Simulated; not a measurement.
# Photoemission of amorphous Ga2O3, part 2 of 7

Aim: make a small model of amorphous Ga2O3 and see how disorder spreads its core levels and valence spectrum.

DFT, LDA, plane-wave PAW, scalar-relativistic; PAW set soft_1.

So far: The starting structure; Relaxing the atoms.

## 3. Dynamics at 3000 K

A short run with the thermostat set to 3000 K, starting from rest and too brief to equilibrate, lets the random network rearrange; the cutoff and mesh are cut down, since only a plausible structure is wanted. It starts from the last accepted geometry of the run before, which hadn't met its force target.

input.yaml reads:

```yaml
crystal:
  lattice:
    - [7.0631964472, 0.0, 0.0]
    - [0.0, 7.0631964472, 0.0]
    - [0.0, 0.0, 7.0631964472]
  atoms:
    - { symbol: Ga, position: [0.83865797, 0.73979508, 0.47864745] }
    - { symbol: Ga, position: [0.35870884, 0.16760145, 0.33451795] }
    - { symbol: Ga, position: [1.07031923, 0.61389854, 0.20280351] }
    - { symbol: Ga, position: [0.44580425, 1.008696, 0.9505045] }
    - { symbol: Ga, position: [0.76236079, 0.32453465, 0.39801569] }
    - { symbol: Ga, position: [0.17886845, 0.31705603, 0.72625872] }
    - { symbol: Ga, position: [0.49789455, 0.63495898, 0.27233392] }
    - { symbol: Ga, position: [0.82340751, 0.42966949, 0.95363863] }
    - { symbol: Ga, position: [0.23098961, 0.80729158, 0.58885577] }
    - { symbol: Ga, position: [0.76487395, 0.01311644, 0.16514648] }
    - { symbol: Ga, position: [0.51237992, 0.60647825, 0.76859507] }
    - { symbol: Ga, position: [0.84464039, 0.04881657, 0.70381081] }
    - { symbol: O, position: [0.5901624, 0.7085571, 0.52215467] }
    - { symbol: O, position: [0.24764907, 0.10634718, 0.55963048] }
    - { symbol: O, position: [0.50165673, 0.9775087, 0.2056835] }
    - { symbol: O, position: [0.05694405, 0.53784317, 0.96808648] }
    - { symbol: O, position: [0.19254016, 0.20681373, 0.12710109] }
    - { symbol: O, position: [-0.05825493, 0.5055316, 0.41810942] }
    - { symbol: O, position: [-0.08132295, 0.29143788, 0.74281864] }
    - { symbol: O, position: [0.36015563, 0.82018362, 0.81484085] }
    - { symbol: O, position: [0.30844916, 0.23380802, -0.04397839] }
    - { symbol: O, position: [0.82186515, 0.26045318, 0.15130529] }
    - { symbol: O, position: [0.9040019, 0.81738375, 0.23884215] }
    - { symbol: O, position: [0.26015615, 0.73131606, 0.33124337] }
    - { symbol: O, position: [0.29402552, 0.52505874, 0.64742826] }
    - { symbol: O, position: [0.70117163, -0.00461661, 0.9043659] }
    - { symbol: O, position: [0.74963284, 0.07634235, 0.46594357] }
    - { symbol: O, position: [0.60513452, 0.57548067, 0.01634756] }
    - { symbol: O, position: [0.9822414, 0.83057834, 0.67034211] }
    - { symbol: O, position: [0.50861958, 0.37976843, 0.3566895] }
kpoints:
  mp_grid: { grid: [1, 1, 1] }
scf:
  occupations: { method: fermi_dirac, width: 0.1 }
  n_extra_bands: 21
hamiltonian:
  xc: lda
  pseudopotentials: { kind: paw, paw: { folder: soft_1 }, xc_functional: pbe }
output:
  forces: true
basis:
  ecutwfc: 320
md:
  timestep: 1.5
  n_steps: 495
  ensemble: nvt_langevin
  temperature: 3000
  seed: 0
```

Command:

```sh
$ dft run input.yaml --threads 8 --pin off --max-ram 23552MiB --backend cpu --events-out ev --progress --plain --runs-dir out
```

Numbers of over 12 decimals in the logs are rounded to 6 here.

Output:

```text
Warning: md: disabling space-group detection — thermal motion breaks the input geometry's symmetry, so no spatial operation reduces the k-mesh or symmetrises the density; time reversal is kept, so that k and −k are solved as one point where they differ and the mesh holds both, and exact exchange and, on two spinor components, a DFT+U term hold to it where the run has them: on two components no moment then forms, and  [...]
[...]
Crystal: 30 atoms, lattice volume = 352.374 Å³
Basis set: ecut = 320 eV, 4625 PW (Γ)
Bands: 153, of which v1, the nominal top of the filled ones, is band 132 counted from 1 (131 counted from 0)
Symmetry: 1 space group operations
k-points: 1
[...]
SCF iter   1: F=—  HF=-54487.974794 eV  |F-HF|=—  |Δ(HF+E_count)|=         —  Δρ=1.15e-1  dr2=3.11e1  ethr=3.10e-3  ⟨swp⟩=6.0  Hψ=520  notcnv=0  defer=2
[...]
SCF iter  14: F=-54477.336037 eV  HF=-54477.336037 eV  |F-HF|=3.38e-9  |Δ(HF+E_count)|=   3.37e-9  Δρ=1.69e-6  dr2=9.49e-9  ethr=1.14e-11  ⟨swp⟩=4.0  Hψ=459  notcnv=0
SCF 1 converged in 14 iterations: F = -54477.336037 eV  dr2 = 9.49e-9
[...]
md step     0: t =     0.00 fs  T =     0.0 K  F+E_penalty+E_count = -54477.33603651 eV  E_kin = 0.000000 eV  (14 SCF iters)
[...]
SCF iter   7: F=-54477.332703 eV  HF=-54477.332703 eV  |F-HF|=8.08e-9  |Δ(HF+E_count)|=   1.09e-9  Δρ=2.35e-6  dr2=2.07e-8  ethr=1.14e-11  ⟨swp⟩=4.0  Hψ=469  notcnv=0
SCF 2 converged in 7 iterations: F = -54477.332703 eV  dr2 = 2.07e-8
md step     1: t =     1.50 fs  T =    93.8 K  F+E_penalty+E_count = -54477.33270280 eV  E_kin = 0.363576 eV  (7 SCF iters)
[...]
SCF iter   8: F=-54477.314899 eV  HF=-54477.314899 eV  |F-HF|=3.94e-9  |Δ(HF+E_count)|=   7.58e-9  Δρ=1.69e-6  dr2=1.04e-8  ethr=1.14e-11  ⟨swp⟩=2.0  Hψ=484  notcnv=0
SCF 3 converged in 8 iterations: F = -54477.314899 eV  dr2 = 1.04e-8
md step     2: t =     3.00 fs  T =   197.2 K  F+E_penalty+E_count = -54477.31489915 eV  E_kin = 0.764705 eV  (8 SCF iters)
[... from here on, the SCF cycles and remarks between the steps are left out ...]
md step     3: t =     4.50 fs  T =   272.9 K  F+E_penalty+E_count = -54477.27252792 eV  E_kin = 1.058276 eV  (8 SCF iters)
md step     4: t =     6.00 fs  T =   314.6 K  F+E_penalty+E_count = -54477.20422015 eV  E_kin = 1.219992 eV  (8 SCF iters)
md step     5: t =     7.50 fs  T =   346.1 K  F+E_penalty+E_count = -54477.11159160 eV  E_kin = 1.342048 eV  (7 SCF iters)
md step     6: t =     9.00 fs  T =   441.7 K  F+E_penalty+E_count = -54477.00061193 eV  E_kin = 1.713011 eV  (7 SCF iters)
md step     7: t =    10.50 fs  T =   497.3 K  F+E_penalty+E_count = -54476.87394073 eV  E_kin = 1.928569 eV  (7 SCF iters)
md step     8: t =    12.00 fs  T =   491.3 K  F+E_penalty+E_count = -54476.73084493 eV  E_kin = 1.905198 eV  (7 SCF iters)
md step     9: t =    13.50 fs  T =   514.0 K  F+E_penalty+E_count = -54476.57900868 eV  E_kin = 1.993160 eV  (7 SCF iters)
md step    10: t =    15.00 fs  T =   665.0 K  F+E_penalty+E_count = -54476.42247921 eV  E_kin = 2.578592 eV  (9 SCF iters)
md step    11: t =    16.50 fs  T =   688.9 K  F+E_penalty+E_count = -54476.25650929 eV  E_kin = 2.671593 eV  (7 SCF iters)
md step    12: t =    18.00 fs  T =   676.4 K  F+E_penalty+E_count = -54476.08599309 eV  E_kin = 2.622800 eV  (7 SCF iters)
md step    13: t =    19.50 fs  T =   758.3 K  F+E_penalty+E_count = -54475.94579923 eV  E_kin = 2.940415 eV  (7 SCF iters)
md step    14: t =    21.00 fs  T =   777.9 K  F+E_penalty+E_count = -54475.86747120 eV  E_kin = 3.016396 eV  (7 SCF iters)
md step    15: t =    22.50 fs  T =   950.8 K  F+E_penalty+E_count = -54475.83795669 eV  E_kin = 3.686849 eV  (7 SCF iters)
md step    16: t =    24.00 fs  T =  1014.8 K  F+E_penalty+E_count = -54475.80360421 eV  E_kin = 3.935339 eV  (7 SCF iters)
md step    17: t =    25.50 fs  T =  1077.0 K  F+E_penalty+E_count = -54475.71209255 eV  E_kin = 4.176301 eV  (7 SCF iters)
md step    18: t =    27.00 fs  T =  1090.3 K  F+E_penalty+E_count = -54475.55628745 eV  E_kin = 4.227806 eV  (7 SCF iters)
md step    19: t =    28.50 fs  T =  1061.4 K  F+E_penalty+E_count = -54475.33401193 eV  E_kin = 4.115824 eV  (7 SCF iters)
md step    20: t =    30.00 fs  T =   996.3 K  F+E_penalty+E_count = -54475.05577726 eV  E_kin = 3.863599 eV  (9 SCF iters)
md step    21: t =    31.50 fs  T =   890.2 K  F+E_penalty+E_count = -54474.75878547 eV  E_kin = 3.452115 eV  (7 SCF iters)
md step    22: t =    33.00 fs  T =   856.2 K  F+E_penalty+E_count = -54474.48505736 eV  E_kin = 3.320184 eV  (7 SCF iters)
md step    23: t =    34.50 fs  T =   911.1 K  F+E_penalty+E_count = -54474.25839784 eV  E_kin = 3.532936 eV  (7 SCF iters)
md step    24: t =    36.00 fs  T =   892.0 K  F+E_penalty+E_count = -54474.08890151 eV  E_kin = 3.458826 eV  (8 SCF iters)
md step    25: t =    37.50 fs  T =   885.0 K  F+E_penalty+E_count = -54473.97029011 eV  E_kin = 3.431888 eV  (7 SCF iters)
md step    26: t =    39.00 fs  T =   829.1 K  F+E_penalty+E_count = -54473.87486481 eV  E_kin = 3.215082 eV  (7 SCF iters)
md step    27: t =    40.50 fs  T =   852.8 K  F+E_penalty+E_count = -54473.81894013 eV  E_kin = 3.306851 eV  (7 SCF iters)
md step    28: t =    42.00 fs  T =   926.5 K  F+E_penalty+E_count = -54473.79243506 eV  E_kin = 3.592752 eV  (7 SCF iters)
md step    29: t =    43.50 fs  T =  1010.5 K  F+E_penalty+E_count = -54473.81540827 eV  E_kin = 3.918347 eV  (8 SCF iters)
md step    30: t =    45.00 fs  T =  1157.6 K  F+E_penalty+E_count = -54473.87476048 eV  E_kin = 4.489086 eV  (9 SCF iters)
md step    31: t =    46.50 fs  T =  1280.3 K  F+E_penalty+E_count = -54473.90323559 eV  E_kin = 4.964589 eV  (7 SCF iters)
md step    32: t =    48.00 fs  T =  1253.0 K  F+E_penalty+E_count = -54473.87792699 eV  E_kin = 4.858980 eV  (7 SCF iters)
md step    33: t =    49.50 fs  T =  1341.2 K  F+E_penalty+E_count = -54473.79499780 eV  E_kin = 5.200839 eV  (8 SCF iters)
md step    34: t =    51.00 fs  T =  1405.5 K  F+E_penalty+E_count = -54473.62429774 eV  E_kin = 5.450153 eV  (7 SCF iters)
md step    35: t =    52.50 fs  T =  1398.1 K  F+E_penalty+E_count = -54473.33885243 eV  E_kin = 5.421546 eV  (7 SCF iters)
md step    36: t =    54.00 fs  T =  1366.7 K  F+E_penalty+E_count = -54473.00224104 eV  E_kin = 5.299838 eV  (7 SCF iters)
md step    37: t =    55.50 fs  T =  1250.3 K  F+E_penalty+E_count = -54472.66505781 eV  E_kin = 4.848267 eV  (7 SCF iters)
md step    38: t =    57.00 fs  T =  1294.0 K  F+E_penalty+E_count = -54472.34049657 eV  E_kin = 5.017730 eV  (8 SCF iters)
md step    39: t =    58.50 fs  T =  1277.3 K  F+E_penalty+E_count = -54472.08688173 eV  E_kin = 4.952945 eV  (7 SCF iters)
[...]
md step    60: t =    90.00 fs  T =  2156.1 K  F+E_penalty+E_count = -54470.20161339 eV  E_kin = 8.361111 eV  (10 SCF iters)
md step    61: t =    91.50 fs  T =  2168.1 K  F+E_penalty+E_count = -54470.54471270 eV  E_kin = 8.407466 eV  (7 SCF iters)
md step    62: t =    93.00 fs  T =  2224.5 K  F+E_penalty+E_count = -54470.83170741 eV  E_kin = 8.626008 eV  (8 SCF iters)
md step    63: t =    94.50 fs  T =  2230.8 K  F+E_penalty+E_count = -54471.07143746 eV  E_kin = 8.650444 eV  (8 SCF iters)
md step    64: t =    96.00 fs  T =  2274.9 K  F+E_penalty+E_count = -54471.24182163 eV  E_kin = 8.821621 eV  (8 SCF iters)
md step    65: t =    97.50 fs  T =  2257.7 K  F+E_penalty+E_count = -54471.26651644 eV  E_kin = 8.754720 eV  (7 SCF iters)
md step    66: t =    99.00 fs  T =  2492.6 K  F+E_penalty+E_count = -54471.09954184 eV  E_kin = 9.665939 eV  (8 SCF iters)
md step    67: t =   100.50 fs  T =  2528.6 K  F+E_penalty+E_count = -54470.73757445 eV  E_kin = 9.805484 eV  (8 SCF iters)
md step    68: t =   102.00 fs  T =  2537.4 K  F+E_penalty+E_count = -54470.26266557 eV  E_kin = 9.839451 eV  (8 SCF iters)
md step    69: t =   103.50 fs  T =  2344.9 K  F+E_penalty+E_count = -54469.79214199 eV  E_kin = 9.093102 eV  (8 SCF iters)
md step    70: t =   105.00 fs  T =  2195.8 K  F+E_penalty+E_count = -54469.39193244 eV  E_kin = 8.514823 eV  (10 SCF iters)
SCF iter   1: F=—  HF=-54469.096993 eV  |F-HF|=—  |Δ(HF+E_count)|=         —  Δρ=1.00e-3  dr2=1.23e-3  ethr=4.89e-6  ⟨swp⟩=5.0  Hψ=408  notcnv=0  defer=9
[...]
SCF iter   8: F=-54469.096625 eV  HF=-54469.096625 eV  |F-HF|=1.34e-8  |Δ(HF+E_count)|=   2.24e-9  Δρ=2.49e-6  dr2=2.07e-8  ethr=1.14e-11  ⟨swp⟩=4.0  Hψ=460  notcnv=0
SCF 72 converged in 8 iterations: F = -54469.096625 eV  dr2 = 2.07e-8
md step    71: t =   106.50 fs  T =  2217.7 K  F+E_penalty+E_count = -54469.09662533 eV  E_kin = 8.599925 eV  (8 SCF iters)
SCF iter   1: F=—  HF=-54468.936683 eV  |F-HF|=—  |Δ(HF+E_count)|=         —  Δρ=1.10e-3  dr2=1.85e-3  ethr=4.65e-6  ⟨swp⟩=4.0  Hψ=426  notcnv=0  defer=9
[...]
SCF iter   3: F=—  HF=-54468.936199 eV  |F-HF|=—  |Δ(HF+E_count)|=   6.33e-5  Δρ=2.
```

Run time: 5.7 min. Hardware: 8 threads of Arm Neoverse V1, shared host; peak memory 0.47 GiB; 37 min of CPU time.

Rows from the run:

```csv
time (fs),T (K),potential (meV/atom)
0.0,0,0.0
49.5,1341,118.0
99.0,2493,207.9
148.5,2311,331.6
198.0,2615,329.1
247.5,2280,337.9
297.0,2348,427.3
346.5,3293,410.9
396.0,2105,363.2
445.5,2681,364.6
495.0,2734,410.1
544.5,2298,419.5
594.0,3415,314.4
643.5,2652,330.2
693.0,2601,409.6
742.5,3063,426.0
```

Mean square displacement at the end: Ga 1.5 Å², O 2.0 Å².

Positions (Å) and forces (eV/Å) at 742.5 fs:

```xyz
30
Lattice="7.063 0.000 0.000 0.000 7.063 0.000 0.000 0.000 7.063" Properties=species:S:1:pos:R:3:forces:R:3 pbc="T T T"
Ga    7.096    5.434    3.727    0.650   -0.827   -0.895
Ga    3.540    1.399    1.158   -4.109    2.810   -1.834
Ga    7.685    4.051    0.530   -1.060    1.009    1.458
Ga    1.428    6.657    6.383    0.221   -0.968    0.043
Ga    5.648    3.558    2.646    1.202   -1.540   -1.474
Ga    1.827    2.347    3.806   -3.105    5.061    2.109
Ga    4.051    5.090    1.289   -1.620    1.201    2.397
Ga    5.188    3.396    6.046   -0.783    2.353   -1.125
Ga    3.186    6.954    3.649    1.578   -2.648    1.832
Ga    6.317    0.910    1.122    1.044   -0.530   -0.237
Ga    5.322    6.310    5.637   -4.157   -5.507   -1.405
Ga    6.931    1.079    4.596   -3.217   -0.159   -0.945
O     5.399    6.615    3.723    2.427   -0.912    0.500
O     2.959    1.588    2.870    1.552   -2.349    0.289
O     4.593    7.156    1.134    1.832   -2.100    0.406
O    -0.355    4.983    5.562   -1.385   -1.006   -0.882
O     1.683    0.747    0.637    0.874    0.790    0.493
O     0.679    3.692    3.189    0.571    0.651   -1.304
O    -2.015    3.413    4.254   -1.551   -0.155    2.254
O     3.998    7.362    5.459   -5.325    2.862   -1.427
O     0.685    2.496   -1.772    1.841   -1.342   -0.380
O     6.284    2.947    0.312    0.731   -1.982    1.483
O     6.846    5.390    1.705   -0.895   -0.208    0.229
O     1.654    4.801   -0.634    1.643    1.205   -0.136
O     2.845    5.130    2.938    2.093    2.649   -1.551
O     6.484    0.090    6.421    5.657    5.336    3.362
O     6.299    1.759    2.790    0.614   -1.327   -0.869
O     4.137    5.070   -0.457    1.931   -0.830   -2.325
O     8.301    6.817    4.457    0.396    0.376   -0.740
O     3.975    3.235    1.109    0.348   -1.914    0.672
```

From the last frames. The pair distribution g(r) by r; read off at these points:

```csv
r (Å),O–O,O–Ga,Ga–Ga
0.03,0,0,0
0.22,0,0,0
0.34,0,0,0
0.53,0,0,0
0.71,0,0,0
0.90,0,0,0
1.02,0,0,0
1.21,0,0,0
1.39,0,0,0
1.58,0,0.317,0
1.70,0,1.64,0
1.88,0,4.95,0
2.07,0.0817,2.57,0
2.19,0.509,1.20,0
2.38,1.11,0.325,0
2.56,1.44,0.519,0
2.63,2.59,0.685,1.48
2.75,1.53,0.694,0.833
2.87,1.61,0.318,0.858
2.94,2.60,0.762,1.74
3.06,1.57,0.645,2.10
3.24,1.76,0.848,1.27
3.37,0.432,0.694,1.81
3.43,1.46,0.893,1.21
3.55,1.08,1.19,1.56
3.74,0.626,0.657,1.63
3.92,0.796,0.597,0.921
4.05,0.491,1.23,0.577
4.23,0.410,1.32,0.220
4.42,0.412,1.09,0.242
4.60,0.958,1.28,0.186
4.73,0.720,0.881,1.06
4.91,1.16,0.979,0.750
```

Beyond half the shortest lattice vector, 3.5 Å, g(r) counts periodic images.

Numbers from this step:

- free energy: -54464.5555 eV
- energy at zero smearing: -54464.3870 eV
- smearing term TS: 0.3370 eV
- Fermi energy: 7.160 eV
- symmetry operations: 1

[end of part 2 of 7]

[Logs are printed without paths, hosts, clocks, repeated set-up lines and the standing remarks that a program may print on its own settings, such as how far it seeks lower states.]

[Hosts, paths, dates, database ids (printed as entryN), source tags and the programs' standing remarks are cut or masked in the printed files.]

[Maps of the electrostatic potential energy from the program leave out the sawtooth potential of an applied field or a dipole correction, so their vacuum need not be flat; work functions include it.]
